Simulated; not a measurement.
# I(V) of Ag(100) + 3 layers Fe(100) / 5.0 Å vacuum / Ag(100), part 2 of 2

Wanted: I(V), the biased transmission and the potential profile of Ag(100) + 3 layers Fe(100) / 5.0 Å vacuum / Ag(100).

unnamed code; plane-wave DFT, PBE, PAW files, collinear spin; density and current solved under bias between two reservoirs (Landauer), atoms on ideal sites.

So far: The structure; The bias sweep.

## Step 2: The bias sweep (continued)

The open channels of the leads at 0 V, zone mean by energy, zero at the Fermi level:

| energy (eV) | channels left up | channels_left down | channels right up | channels_right down |
| --- | --- | --- | --- | --- |
| -0.288 | 0.923 | 0.923 | 0.923 | 0.923 |
| -0.252 | 0.923 | 0.923 | 0.923 | 0.923 |
| -0.216 | 0.923 | 0.923 | 0.923 | 0.923 |
| -0.180 | 0.923 | 0.923 | 0.923 | 0.923 |
| -0.144 | 0.883 | 0.883 | 0.883 | 0.883 |
| -0.108 | 0.883 | 0.883 | 0.883 | 0.883 |
| -0.072 | 0.883 | 0.883 | 0.883 | 0.883 |
| -0.036 | 0.923 | 0.923 | 0.923 | 0.923 |
| 0.000 | 0.923 | 0.923 | 0.923 | 0.923 |
| 0.036 | 0.923 | 0.923 | 0.923 | 0.923 |
| 0.072 | 0.923 | 0.923 | 0.923 | 0.923 |
| 0.108 | 0.903 | 0.903 | 0.923 | 0.923 |
| 0.144 | 0.883 | 0.883 | 0.883 | 0.883 |
| 0.180 | 0.923 | 0.883 | 0.883 | 0.883 |
| 0.216 | 0.923 | 0.923 | 0.923 | 0.923 |
| 0.252 | 0.923 | 0.923 | 0.923 | 0.923 |
| 0.288 | 0.923 | 0.923 | 0.923 | 0.923 |

The Hartree potential energy less that at 0 V, planar mean by z:

| z (Å) | 0.5 V (eV) | -0.5 V (eV) | 1 V (eV) | -1 V (eV) |
| --- | --- | --- | --- | --- |
| 0.0 | -0.0146 | 0.0176 | -0.0327 | 0.0326 |
| 2.5 | 0.0995 | -0.0964 | 0.199 | -0.196 |
| 5.0 | 0.207 | -0.207 | 0.416 | -0.415 |
| 7.5 | 0.233 | -0.236 | 0.465 | -0.470 |
| 10.0 | 0.232 | -0.235 | 0.463 | -0.468 |
| 12.5 | 0.228 | -0.232 | 0.456 | -0.461 |
| 15.0 | 0.226 | -0.229 | 0.452 | -0.457 |
| 17.5 | 0.225 | -0.225 | 0.449 | -0.449 |
| 20.0 | 0.220 | -0.221 | 0.441 | -0.439 |
| 22.5 | 0.221 | -0.223 | 0.442 | -0.442 |
| 25.0 | 0.224 | -0.227 | 0.448 | -0.451 |
| 27.5 | 0.224 | -0.227 | 0.447 | -0.451 |
| 30.0 | 0.224 | -0.226 | 0.450 | -0.452 |
| 32.5 | 0.215 | -0.207 | 0.430 | -0.414 |
| 35.0 | 0.197 | -0.157 | 0.407 | -0.310 |
| 37.5 | -0.199 | 0.204 | -0.388 | 0.401 |
| 40.0 | -0.247 | 0.243 | -0.492 | 0.483 |
| 42.5 | -0.249 | 0.246 | -0.497 | 0.491 |
| 45.0 | -0.247 | 0.244 | -0.494 | 0.487 |
| 47.5 | -0.249 | 0.247 | -0.498 | 0.494 |
| 50.0 | -0.248 | 0.245 | -0.497 | 0.489 |
| 52.5 | -0.255 | 0.250 | -0.512 | 0.499 |
| 55.0 | -0.260 | 0.255 | -0.523 | 0.509 |
| 57.5 | -0.263 | 0.259 | -0.529 | 0.518 |
| 60.0 | -0.265 | 0.260 | -0.531 | 0.520 |
| 62.5 | -0.265 | 0.261 | -0.532 | 0.521 |
| 65.0 | -0.174 | 0.176 | -0.356 | 0.351 |
| 67.5 | -0.0602 | 0.0630 | -0.125 | 0.124 |

Spin density in the ca plane at fractional y = 0.000, with atoms of Ag and Fe within 0.2 Å of it.

Ten even steps from '0' (0.0 e/Å³) to '9' (5.6 e/Å³), each cell a mean:
```
00000000000000000000000146200001651000000000
00000000000000000000000011000000110000000000
00000000000000000000000000000000000000000000
00000000000000000000000000000000000000000000
00000000000000000000000000000000000000000000
00000000000000000000000000000000000000000000
00000000000000000000000023100001320000000000
00000000000000000000000179300002982000000000
```
Columns run along c (16.0 Å, from fractional 0.33 to 0.56 of the cell), rows up along a (2.9 Å). Atoms in or near the plane, at fractional coordinates: Ag at (0.34, 0.00), Ag at (0.40, 0.00), Fe at (0.46, 0.00), Fe at (0.50, 0.00).

ELF in the ca plane at fractional y = 0.000, with atoms of Ag and Fe within 0.2 Å of it. It is the smooth field of the valence electrons, not physical close to the nuclei.

Values, 5 rows by 16 columns, each cell a mean:
```
0.36 0.61 0.21 0.17 0.32 0.62 0.24 0.19 0.33 0.47 0.27 0.41 0.40 0.11 0.03 0.14
0.21 0.27 0.18 0.17 0.20 0.27 0.19 0.20 0.19 0.22 0.35 0.25 0.17 0.13 0.02 0.12
0.19 0.17 0.19 0.17 0.19 0.17 0.20 0.19 0.24 0.33 0.34 0.36 0.24 0.14 0.02 0.11
0.25 0.38 0.18 0.17 0.23 0.39 0.20 0.20 0.20 0.24 0.34 0.24 0.20 0.12 0.02 0.12
0.41 0.69 0.22 0.16 0.36 0.70 0.25 0.19 0.39 0.58 0.24 0.50 0.49 0.11 0.03 0.15
```
Columns run along c (16.0 Å, from fractional 0.33 to 0.56 of the cell), rows up along a (2.9 Å). Atoms in or near the plane, at fractional coordinates: Ag at (0.34, 0.00), Ag at (0.40, 0.00), Fe at (0.46, 0.00), Fe at (0.50, 0.00).

Valence density in the ca plane at fractional y = 0.000, with atoms of Ag and Fe within 0.2 Å of it. It is the smooth field of the valence electrons, not physical close to the nuclei.

Ten steps, logarithmic in the rise over the least value, from '0' (0 e/Å³) to '9' (27 e/Å³), each cell a mean:
```
15787520000147885210001589621126985200000001
13565310000124653110011355311113553100000000
11222110111112221111111112111111211000000000
01111101111011111011111111111111110000000000
01111101111011111111111111111111110000000000
12444210000113442110111233211112332000000000
14677410000136775210011477521125774100000001
25898520000147986210002699731137996200000001
```
Columns run along c (16.0 Å, from fractional 0.33 to 0.56 of the cell), rows up along a (2.9 Å). Atoms in or near the plane, at fractional coordinates: Ag at (0.34, 0.00), Ag at (0.40, 0.00), Fe at (0.46, 0.00), Fe at (0.50, 0.00).

The biased cycles converged, and the potential of a lead differs from one period to the next by at most 94 meV, more than the few hundredths of an eV wanted.

By hand: at 1 V the transmission averages 0.0640 per spin between −V/2 and V/2, so I ≈ G0 T V = 7.748×10⁻⁵ S × 0.0640 × 1 V = 5.0e-6 A, against 5.0e-6 A from the program's sum.

## Step 3: Differences of the sweep

This step: plane-wave DFT, PBE, PAW files, collinear spin; density and current solved under bias between two reservoirs (Landauer), differences of the sweep.

The dI/dV by differences by bias:

| bias (V) | dI/dV by differences (G0 a cell) |
| --- | --- |
| -0.750 | 0.0773 |
| -0.250 | 0.0793 |
| 0.250 | 0.0664 |
| 0.750 | 0.0619 |

Rectification, by row:

| \|V\| (V) | I(+V) / \|I(-V)\| |
| --- | --- |
| 0.5 | 0.8371 |
| 1 | 0.8191 |

## Step 4: Summary of results

| Quantity | Value |
| --- | --- |
| conductance at 0 V | 7.3e13 S/m² |
| current density at -1 V | -7.27e13 A/m² |
| current density at -0.5 V | -3.68e13 A/m² |
| current density at 0.5 V | 3.08e13 A/m² |
| current density at 1 V | 5.95e13 A/m² |
| voltage drop at 1 V | 0.939 V |

In words: The junction passes 6.0e13 A/m² at 1 V and has a conductance of 7.3e13 S/m² at 0 V. With 0.079 G0 per surface cell the junction lies between tunnelling and contact. 93.9 % of the bias falls between the cuts in the two leads at 1 V, the rest at the reservoirs. From 0.5 to 1 V in size, I/V changes by a factor of 0.97 on the positive branch (near linear) and 0.99 on the negative one (near linear). At ±1 V the current is 1.2 times larger when the upper lead has the higher Fermi level, and the half mesh gives the same sense (1.1). The leads' potential fails to repeat by up to 94 meV, more than the few hundredths of an eV wanted. On every other k-point the current differs by up to 12 % (at 0.5 V), so the mesh isn't converged. One magnetic start was tried, and the two spins conduct in parallel without mixing. Fe(100) is stretched by 0.80 % in plane to fit Ag(100), at its own atomic volume.

Measured cost of a run of the study that this comes from (SCF and current under bias, PBE, spin-polarised, FeAg8, 27 atoms, k-mesh 7×7×1, cutoff 420 eV): 36 min on 4 threads of Arm Neoverse V2, shared host.

[Logs are printed without paths, hosts, clocks, repeated set-up lines and the standing remarks that a program may print on its own settings, such as how far it seeks lower states.]

[Hosts, paths, dates, database ids (printed as entryN), source tags and the programs' standing remarks are cut or masked in the printed files.]
